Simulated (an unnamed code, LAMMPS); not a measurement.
# A frame of ionic liquid triethylsulfonium triflate from 300 K (180 atoms): where an added charge goes, part 2 of 4

Does an extra electron or hole in a frame of ionic liquid triethylsulfonium triflate from 300 K (180 atoms) stay spread out, or do the atoms trap it?

unnamed code; Kohn-Sham DFT, PBE+D4, PAW (set soft_2), plane waves.

The cell: 42 C, 12 S, 90 H, 18 O and 18 F. The network of contacts between molecules at the start is that of the classical potential that made the cell. The Brillouin zone is sampled at Γ only, in a cell whose shortest periodic width is 13 Å. The liquid is relaxed first.

So far. Step 2 (Single point at the start): The r.m.s. force at the start is 0.87 eV/Å. Step 3 (Relaxation): The relaxation converged after 37 steps, 9.99 eV below its start, with a largest force component of 0.039 eV/Å.

### 4. Single point at the relaxed geometry

One more single point at the end of the walk gives the fuller output and checks the residual forces.

Contents of input.yaml:

```yaml
crystal:
  lattice:
    - [12.62639, 0.0, 0.0]
    - [0.0, 12.62639, 0.0]
    - [0.0, 0.0, 12.62639]
  atoms:
    - { symbol: C, position: [0.40516, 0.23515, 0.06534] }
    - { symbol: C, position: [0.35175, 0.15578, 0.99238] }
    - { symbol: S, position: [0.32069, 0.21215, 0.86334] }
    - { symbol: C, position: [0.21879, 0.31094, 0.89069] }
    - { symbol: C, position: [0.26497, 0.4217, 0.90349] }
    - { symbol: C, position: [0.24696, 0.10497, 0.80019] }
    [... 168 atom lines left out ...]
    - { symbol: O, position: [0.79725, 0.42691, 0.29016] }
    - { symbol: O, position: [0.63969, 0.53043, 0.34403] }
    - { symbol: C, position: [0.62323, 0.32366, 0.33955] }
    - { symbol: F, position: [0.58041, 0.32734, 0.24211] }
    - { symbol: F, position: [0.54301, 0.31826, 0.41078] }
    - { symbol: F, position: [0.67918, 0.23178, 0.34766] }
kpoints:
  mp_grid: { grid: [1, 1, 1] }
hamiltonian:
  xc: pbe
  dispersion: d4
scf:
  occupations: { method: fixed }
output:
  forces: true
  stress: true
  populations: true
  dos:
    method: { smearing: { sigma: 0.15 } }
    de: 0.1
    projected: { site_lists: { C: [C], F: [F], H: [H], O: [O], S: [S] } }
  eigenvalues: true
  write_density: true
  write_potential: true
  volumetric_format: npy
  elf: true
```

Started as:

```bash
dft run input.yaml --threads 4 --pin off --max-ram 8192MiB --backend cpu --events-out ev --progress --plain --runs-dir out
```

Numbers of over 12 decimals in the logs are rounded to 6 here.

What it wrote:

```text
[...]
Crystal: 180 atoms, lattice volume = 2012.971 Å³
Basis set: ecut = 420 eV, 39223 PW (Γ), exchange–correlation on 180×180×180 points (8 copies of the dense FFT grid, shifted against one another)
Bands: 462, of which v1, the nominal top of the filled ones, is band 282 counted from 1 (281 counted from 0)
Symmetry: 1 space group operations
[...]
k-points: 1
[...]
SCF iter   1: F=—  HF=-47565.118368 eV  |F-HF|=—  |Δ(HF+E_count)|=         —  Δρ=4.60e-3  dr2=6.47e-1  ethr=1.77e-3  ⟨swp⟩=4.0  Hψ=1711  notcnv=0  defer=178
[...]
SCF iter  10: F=-47564.935984 eV  HF=-47564.935984 eV  |F-HF|=4.25e-9  |Δ(HF+E_count)|=   3.00e-8  Δρ=1.26e-6  dr2=3.59e-8  ethr=1.77e-11  ⟨swp⟩=20.0  Hψ=4291  notcnv=0
SCF 1 converged in 10 iterations: F = -47564.935984 eV  dr2 = 3.59e-8
[...]
WARN: The input density's exchange-correlation potential varies sharply where the density is thin. Do not read a vacuum level from v_tot or v_xc, or from such a field of the output density. On a cell that repeats whose density bears no net charge and no dipole along the vacuum's axis use v_es (v_loc + v_h of the components); [...]
SCF converged after 10 iterations
Free energy (F): -47564.935984 eV
[...]
Internal energy: -47564.935984 eV  (E = F + TS)
E sigma→0 (E₀):  -47564.935984 eV
Fermi energy:    -0.084151 eV
[...]
--- Forces (eV/Å), atoms counted from 1 ---
  atom   1  C     -0.00873675    -0.01162772    -0.01276494
  atom   2  C      0.00893700    -0.00270909     0.00595481
  atom   3  S      0.01522396     0.00483363     0.01090870
  atom   4  C     -0.01504629     0.02111953    -0.00207618
  atom   5  C     -0.00152401    -0.00774319     0.00101301
  atom   6  C     -0.01780067    -0.02042013    -0.02195064
  atom   7  C     -0.00574722     0.00057236     0.00298946
  atom   8  H      0.00531377    -0.00260619    -0.00014792
  atom   9  H      0.00076903     0.00146386     0.00061044
  atom  10  H      0.00014423     0.00210265     0.00276696
  atom  11  H      0.00256562     0.00316688     0.00144581
  atom  12  H     -0.00259349     0.00979696    -0.00199300
  atom  13  H      0.00367632     0.00073069     0.00205787
  atom  14  H      0.00267781    -0.00171060     0.00167146
[...]
atom 179  F      0.01274175     0.00022638    -0.00877070
  atom 180  F     -0.01493482     0.01775190    -0.00241678
  max |Σ_I F_I| component: 7.36e-5 eV/Å
--- Stress (GPa, compression-positive) ---
       -0.143366       0.071225      -0.072924
        0.071225      -0.300920       0.187042
       -0.072924       0.187042      -0.155024
  P = ⅓ Tr σ = -0.1998 GPa (-1.998 kbar)
--- Band table (eV) ---
[...]
--- Löwdin populations: 180 sites ---
  site symbol       q [e]
     0      C      4.4501
     1      C      4.3396
     2      S      5.2153
[...]
179      F      7.2398
  spilling = 0.015157 (of n_electrons = 564.000000)
```

It took 24 s on 4 threads of Intel Xeon Platinum 8488C (Sapphire Rapids), shared host; peak memory 3 GiB.

The program notes that the exchange-correlation potential is rough where the density is thin.

Numbers from this run:

```
free energy                                      : -47564.9360 eV
free energy per atom                             : -264.2496 eV/atom
SCF cycles                                       : 10
pressure                                         : -0.1998 GPa
r.m.s. force component                           : 0.00628 eV/Å
longest force                                    : 0.05163 eV/Å
Fermi energy                                     : -0.08415 eV
gap (highest filled to lowest empty level) : 4.16 eV
spilling of the projection                       : 0.01516
```

Löwdin charges by element and coordination (they lack the spilled electrons, 0.047 e an atom on average):

```
element  coordination  atoms  mean charge (e)  spread   least    most
      C           all     42           -0.252   0.367  -0.470   0.650
      F           all     18           -0.227  0.0092  -0.243  -0.208
      H           all     90            0.211  0.0159   0.163   0.238
      O           all     18           -0.784  0.0096  -0.802  -0.762
      S           all     12             1.53   0.753   0.755    2.29
      S             3      6            0.773  0.0135   0.755   0.788
      S             4      6             2.28  0.0088    2.27    2.29
```

Density of states as counts of states in windows of 1 eV (from the Fermi level), total and the larger projections:

```
from (eV)  to (eV)  total   C p   F p   O p   H s  S p  C s
      -18      -17    0.2   0.0   0.0   0.0   0.0  0.0  0.1
      -17      -16   11.8   1.6   0.0   0.0   1.4  0.2  3.9
      -16      -15    0.0   0.0   0.0   0.0   0.0  0.0  0.0
      -15      -14    8.0   0.5   0.0   0.0   1.9  0.6  5.0
      -14      -13   16.0   0.9   0.0   0.0   3.9  1.1  9.8
      -13      -12   20.1   2.3   3.5   0.1   2.6  0.9  6.6
      -12      -11    3.9   0.3   1.1   0.0   0.3  0.3  1.1
      -11      -10   20.4   3.9   0.3   0.1   6.2  1.5  7.8
      -10       -9   26.6   6.1   5.9   0.8   3.8  2.0  3.8
       -9       -8   25.0   4.8  15.0   0.1   1.2  0.2  1.0
       -8       -7   12.1   1.3   1.9   3.9   0.4  0.7  0.2
       -7       -6   38.1  21.6   0.9   1.0   7.9  4.7  0.6
       -6       -5   73.0  17.1  25.9  13.1   6.4  5.8  0.2
       -5       -4   75.4  26.4  29.9   4.9   8.8  3.1  0.2
       -4       -3   60.3  28.7   8.8   1.8  17.2  2.8  0.1
       -3       -2   47.8  11.9   0.2  19.3   8.1  6.5  0.1
       -2       -1   40.0   3.0   2.3  29.6   0.7  1.8  0.9
       -1        0   12.6   0.3   0.2  11.7   0.0  0.0  0.1
        0        1    0.8   0.0   0.0   0.8   0.0  0.0  0.0
        1        3    0.0   0.0   0.0   0.0   0.0  0.0  0.0
        3        4    0.3   0.1   0.0   0.0   0.0  0.1  0.0
        4        5   24.3   6.2   0.0   0.1   2.4  8.0  3.1
```

With fixed occupations the program's Fermi level is the highest filled level; weight inside the gap is the broadening of levels at its edges.

Between -26 and -18 eV lie 60 more states.

The levels nearest the highest filled one (over half full), pooled over k-points and spins:

```
level less the highest filled one (eV)  occupation
                                -0.468           2
                                -0.275           2
                                -0.261           2
                                -0.229           2
                                -0.216           2
                                     0           2
                                  4.16           0
                                  4.25           0
                                  4.28           0
                                  4.35           0
                                  4.38           0
                                  4.41           0
```

ELF in the bc plane at fractional x = 0.079, with atoms of H and C and O and S and F within 0.2 Å of it. It is the smooth field of the valence electrons, not physical close to the nuclei.

Ten even steps from '0' (0.00 × 1e-1) to '9' (9.97 × 1e-1), each cell a mean:
```
021110000000011000378657620027887400
123466300000022000268877520003553000
335899830000000000036775200000000002
866899940000000000001110000000000278
985688510000000000000001355310000599
973111000123321000000015999841000269
220000015788874100000015899851000001
000000037874774100000002566420002320
000000024776762112100333454200027983
001100000256445566403998656543248973
357830134564137778613999778876765664
689960378667557778721575357767873587
689950388567423677410000014665555676
655510157886200122000000145542101245
531000002321132100000001589853100025
000001220004999620000001699863200000
421002662005998642111000256421000234
752001321013663365322100000000001577
641000002456775686443100134542001467
310000037888864446887300578785100134
000000159999851027998301586575100000
000000058999740003652000145653222000
000000013444200000002442002346677510
000000000000000000257876311246568620
```
Columns run along b (12.6 Å), rows up along c (12.6 Å). Atoms in or near the plane, at fractional coordinates: H at (0.13, 0.86), C at (0.41, 0.26), H at (0.71, 0.74), H at (0.61, 0.57), H at (0.07, 0.50), O at (0.31, 0.67), S at (0.34, 0.56), O at (0.26, 0.48), O at (0.61, 0.96), F at (0.85, 0.01), F at (0.75, 0.15).

Valence density in the bc plane at fractional x = 0.079, with atoms of H and C and O and S and F within 0.2 Å of it. It is the smooth field of the valence electrons, not physical close to the nuclei.

Ten steps, logarithmic in the rise over the least value, from '0' (0.00 × 1e0 e/Å³) to '9' (9.68 × 1e0 e/Å³), each cell a mean:
```
000000000000000000136897421125775200
011111000000000000125776310001221000
123444200000000000012332100000000001
333454200000000000000000000000000012
332222100000000000000000111100000012
111000000111100000000001354210000001
000000001356531000000002455320000000
000000002589852000000002344310000000
000000002578753110000112333211012210
000000001355555443111345554432234431
222100023455456776312455555554455543
445421147876555776311122334555556665
555421247986323333100000123444334555
332100124653210110000000123432111233
210000001111111000000001245542100012
100000000001344210000001245532100001
210000111012466532110000112211000112
321000011112456654211000000000000133
321000011234455554321000023321000123
100000012455543333432100258863100011
000000012455432112332101369974100000
000000001233310001111000146654321000
000000000111100000001221123446775200
000000000000000000024665322247997310
```
Columns run along b (12.6 Å), rows up along c (12.6 Å). Atoms in or near the plane, at fractional coordinates: H at (0.13, 0.86), C at (0.41, 0.26), H at (0.71, 0.74), H at (0.61, 0.57), H at (0.07, 0.50), O at (0.31, 0.67), S at (0.34, 0.56), O at (0.26, 0.48), O at (0.61, 0.96), F at (0.85, 0.01), F at (0.75, 0.15).

Between filled and empty levels lie 4.16 eV (at Γ alone); a semilocal functional tends to put such gaps too low. In a disordered cell it changes from sample to sample and from frame to frame. Mean Löwdin charges: C -0.25, F -0.23, H +0.21, O -0.78, S +1.53 e (they miss 1.5 % of the electrons, so they add up to more than the cell's charge). The largest share in the top eV of filled states is O p (94 % of the projected weight), and in the lowest eV of empty states S p (39 % of the projected weight).

### 5. An extra electron, atoms held

The electron count changes by one with the atoms held: a vertical process, on a uniform background, with spin and a narrow Fermi–Dirac smearing. Its energy against the neutral cell hangs on the program's zero of potential.

Contents of input.yaml:

```yaml
crystal:
  lattice:
    - [12.62639, 0.0, 0.0]
    - [0.0, 12.62639, 0.0]
    - [0.0, 0.0, 12.62639]
  atoms:
    [... the 180 atom lines of step 4 ...]
total_charge: -1
kpoints:
  mp_grid: { grid: [1, 1, 1] }
hamiltonian:
  xc: pbe
  dispersion: d4
scf:
  occupations: { method: fermi_dirac, width: 0.01 }
  lower_state_search: "off"
output:
  forces: true
  stress: true
  populations: true
  dos:
    method: { smearing: { sigma: 0.08 } }
    de: 0.1
    projected: { site_lists: { C: [C], F: [F], H: [H], O: [O], S: [S] } }
  eigenvalues: true
  write_density: true
  write_potential: true
  volumetric_format: npy
magnetization:
  spin_polarized: true
  initial_magnetization: 1
```

What it wrote:

```text
[...]
Crystal: 180 atoms, lattice volume = 2012.971 Å³
Basis set: ecut = 420 eV, 39223 PW (Γ), exchange–correlation on 180×180×180 points (8 copies of the dense FFT grid, shifted against one another)
Bands: 463, of which v1, the nominal top of the filled ones, is band 283 counted from 1 (282 counted from 0)
Symmetry: 1 space group operations
[...]
k-points: 1
[...]
Starting moments: Σ|m| = 1 μB on 180 of 180 sites
[...]
SCF iter   1: F=—  HF=-47656.505128 eV  |F-HF|=—  |Δ(HF+E_count)|=         —  Δρ=6.00e-2 (↑5.98e-2 ↓6.00e-2)  dr2=3.06e2  dr2_m=3.98e-2  M=1.000 μB ∫|m|=1.017 μB  β_m=1.00  ethr=3.10e-3  ⟨swp⟩=5.0  Hψ=3872  notcnv=0  defer=270
[...]
spin=Collinear: Resta preconditioning applied to the charge; magnetization (m = ρ↑ − ρ↓) channel mixes plain (no charge-response kernel on spin).
SCF iter   2: F=—  HF=-47589.495729 eV  |F-HF|=—  |Δ(HF+E_count)|=         —  Δρ=3.44e-2 (↑3.44e-2 ↓3.43e-2)  dr2=9.21e1  dr2_m=5.84e-2  M=0.797 μB ∫|m|=0.911 μB  β_m=0.30  ethr=3.10e-3  ⟨swp⟩=3.0  Hψ=1634  notcnv=0  defer=341
[...]
SCF iter  14: F=—  HF=-47560.839065 eV  |F-HF|=—  |Δ(HF+E_count)|=   1.00e-2  Δρ=1.55e-3 (↑1.55e-3 ↓1.80e-4)  dr2=2.09e-1  dr2_m=1.22e-2  M=1.000 μB ∫|m|=1.083 μB  β_m=0.30  ethr=3.05e-5  ⟨swp⟩=2.0  Hψ=1089  notcnv=0  defer=334
[...]
spin-set hold released at iteration 14 (site moments contracting): the magnetisation degrees of freedom join the quasi-Newton model from the next iteration; the mixer history was flushed
SCF iter  15: F=—  HF=-47560.848016 eV  |F-HF|=—  |Δ(HF+E_count)|=   8.95e-3  Δρ=2.94e-3 (↑2.94e-3 ↓2.09e-4)  dr2=8.75e-1  dr2_m=3.71e-2  M=1.000 μB ∫|m|=1.085 μB  β_m=0.18  ethr=3.05e-5  ⟨swp⟩=4.0  Hψ=996  notcnv=0  defer=334  recentre
[...]
SCF iter  32: F=-47560.826726 eV  HF=-47560.826726 eV  |F-HF|=6.15e-9  |Δ(HF+E_count)|=   2.12e-9  Δρ=3.05e-7 (↑3.05e-7 ↓9.39e-8)  dr2=8.58e-9  dr2_m=4.02e-10  M=1.000 μB ∫|m|=1.071 μB  ethr=2.21e-12  ⟨swp⟩=5.5  Hψ=4030  notcnv=0
SCF 1 converged in 32 iterations: F = -47560.826726 eV  dr2 = 8.58e-9
[...]
SCF converged after 32 iterations
Magnetization: 1.0000 μB (283.0000 up, 282.0000 down)
Absolute magnetization: 1.0726 μB (∫|ρ↑−ρ↓|, with the PAW one-centre terms)
[...]
Per-site moments (μB) at R_I (Å): [(0.000857211, 0.451792), (0.00134914, 0.451996), (0.026703, 0.751049), (0.00281439, 0.452642), (0.000990836, 0.452162), [...]
Free energy (F): -47560.826726 eV
[...]
Internal energy: -47560.815253 eV  (E = F + TS)
E sigma→0 (E₀):  -47560.820989 eV
Entropy (-TS):   -0.011473 eV (-0.064 meV/atom)
Fermi energy:    4.270343 eV
[...]
--- Forces (eV/Å), atoms counted from 1 ---
  atom   1  C     -0.00813204    -0.06027552     0.00717852
  atom   2  C      0.01032362    -0.12202399    -0.07385410
  atom   3  S      0.72592695     0.55130193     0.13536284
  atom   4  C     -0.18857143    -0.02271669    -0.11986091
  atom   5  C     -0.05220094    -0.01928483    -0.00285720
  atom   6  C     -0.37015350    -0.25095461     0.00697532
  atom   7  C     -0.02947065    -0.08780572    -0.10307049
  atom   8  H      0.00559044     0.00401837    -0.01369471
  atom   9  H      0.00910929    -0.00909854     0.02228042
  atom  10  H     -0.02690071     0.00579644    -0.00935803
  atom  11  H      0.02275197    -0.00332471     0.02034848
  atom  12  H     -0.01017411    -0.00433672     0.04987965
  atom  13  H     -0.05028646     0.04950486     0.03980065
  atom  14  H     -0.00966306     0.02065758     0.00557181
[...]
atom 179  F     -0.00857845     0.00735356    -0.01257291
  atom 180  F     -0.04853839     0.06360154    -0.01791299
  max |Σ_I F_I| component: 4.12e-5 eV/Å
--- Stress (GPa, compression-positive) ---
        0.018861       0.100002      -0.034488
        0.100002      -0.201613       0.231798
       -0.034488       0.231798      -0.108951
  P = ⅓ Tr σ = -0.0972 GPa (-0.972 kbar)
--- Band table (eV) ---
[...]
--- Löwdin populations: 180 sites ---
  site symbol       q [e]    m [muB]
     0      C      4.4529     0.0037
     1      C      4.3457     0.0066
     2      S      5.2522     0.0696
[...]
179      F      7.2377     0.0002
  spilling = 0.015384 (of n_electrons = 565.000000)
```

The job ended after 78 s (4 threads; peak memory 4.9 GiB; 5.1 min of CPU time).

An extra electron, atoms held: the energy stands 4.11 eV above that of the reference, with a moment of 1.00 μB.

The levels nearest the highest filled one (over half full), pooled over k-points and spins:

```
level less the highest filled one (eV)  occupation
                                 -4.63           1
                                 -4.50           1
                                 -4.50           1
                                     0       0.781
                                0.0272        0.19
                                0.0482       0.028
                                0.0813       0.001
                                 0.126           0
```

Spin density in the bc plane at fractional x = 0.079, with atoms of H and C and O and S and F within 0.2 Å of it.

Ten even steps from '0' (-0.28 × 1e-2 e/Å³) to '9' (2.71 × 1e-2 e/Å³), each cell a mean:
```
000000000001111111000110000000000000
000000000011111111000000000000000000
110000000011111110000000000000000111
111000000011111110000000000000001111
110000000011111100000000000000011111
110000000000000000000000000000111111
000000000000000000000000000011111111
000000000001100000000000000111111100
000000000000000000000000010111111000
000000000000000000000001121011111000
000000000000000000000001232001122100
000000001000000010000001110000123100
000000001110000000000000000000011100
000000000000000000000000001110000000
000000000000011111110000011111000000
000000000000011111110001111100000000
000000000000001221110000111100000000
000000000001243211000000000000000000
000000000000134210000000000000000000
000001111001321100000000000000000000
000011112104973111000000000000000000
000111111102553211100000000000000000
000011111001222111100000000000000000
000001111001111111000000000000000000
```
Columns run along b (12.6 Å), rows up along c (12.6 Å). Atoms in or near the plane, at fractional coordinates: H at (0.13, 0.86), C at (0.41, 0.26), H at (0.71, 0.74), H at (0.61, 0.57), H at (0.07, 0.50), O at (0.31, 0.67), S at (0.34, 0.56), O at (0.26, 0.48), O at (0.61, 0.96), F at (0.85, 0.01), F at (0.75, 0.15).

(Continued in part 3 of 4.)

[Logs are printed without paths, hosts, clocks, repeated set-up lines and the standing remarks that a program may print on its own settings, such as how far it seeks lower states.]

[Hosts, paths, dates, database ids (printed as entryN), source tags and the programs' standing remarks are cut or masked in the printed files.]
